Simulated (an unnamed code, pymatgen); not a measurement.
# What cell gives these lines?

A single-phase powder gives the lines below with neutrons of λ = 1.225 Å. It contains Mo and Na.

Calculated pattern (pymatgen): kinematic powder neutron diffraction, constant wavelength, bound coherent scattering lengths of natural elements, Lorentz factor 1/(sin² θ cos θ), nuclear scattering alone, no thermal factor. Listed are lines of intensity 2 or more between 5° and 90°.

2θ in degrees (relative intensity): 17.165 (40), 28.210 (100), 33.209 (34), 40.321 (26), 44.119 (20), 49.935 (71), 53.194 (20), 58.340 (28), 61.293 (24), 66.041 (46), 68.805 (10), 73.303 (13), 75.950 (18), 80.298 (72), 82.878 (24), 87.149 (8.4), 89.702 (7.5)

**Task.** Index the lines, give the cell and say what the absences tell of the space group.

Take 1/d² = (2 sin θ/λ)² for each line. The values are whole multiples N of one number, 0.019789 Å⁻², so the metric is cubic with N = h² + k² + l².

```
2θ (°)  1/d² (Å⁻²)   N       hkl  a = d√N (Å)
17.165     0.05936   3       111       7.1089
28.210     0.15831   8       220       7.1088
33.209     0.21767  11       311       7.1088
40.321     0.31663  16       400       7.1086
44.119     0.37598  19       331       7.1087
49.935     0.47493  24       422       7.1087
53.194     0.53430  27  511, 333       7.1087
58.340     0.63323  32       440       7.1088
61.293     0.69260  35       531       7.1087
66.041     0.79156  40       620       7.1087
68.805     0.85092  43       533       7.1087
73.303     0.94986  48       444       7.1087
75.950     1.00922  51  711, 551       7.1087
80.298     1.10817  56       642       7.1087
82.878     1.16754  59  731, 553       7.1087
87.149     1.26649  64       800       7.1087
89.702     1.32585  67       733       7.1087
```

Cell: a = 7.1087 Å; volume 359.2 Å³.

All indices obey h, k, l all odd or all even, so the lattice is face-centred (F). The space group sets no further condition on zones or rows. Absences alone leave F23, Fm-3, F432, F-43m and Fm-3m; intensities must choose among them. The listed lines don't settle it: they also obey conditions that the true group lacks (for one, 0kl: k+l=4n), since the lines that break them are weak, overlapped or out of range. Groups such as Fd-3, Fd-3m and F4_132, each with conditions of its own, can't be excluded from this list.

The lines alone don't give the cell's content. In the model, 4 formula units of Na2Mo fill the cell, 29.9 Å³ a site, density 2.62 g/cm³.

The structure behind the pattern is Na₂Mo in Fm-3m (no. 225):

| site | atom | x | y | z |
| --- | --- | --- | --- | --- |
| 4a | Mo | 0 | 0 | 0 |
| 8c | Na | 1/4 | 1/4 | 3/4 |

The structure is made up (other elements in a known structure type) and was relaxed with DFT (PBE) in that symmetry; it need not be stable.

What the underlying runs cost (Na2Mo), all on 4 threads of Arm Neoverse V2, shared host:

| program | run | level | atoms | k-mesh | cutoff | wall time |
| --- | --- | --- | --- | --- | --- | --- |
| pymatgen | neutron powder pattern | – | – | – | – | 1.2 s |
| unnamed code | cell relaxation | PBE | 3 | 7×7×7 | 420 eV | 2.6 s |

[Logs are printed without paths, hosts, clocks, repeated set-up lines and the standing remarks that a program may print on its own settings, such as how far it seeks lower states.]

[A formula made up here can match a known compound.]
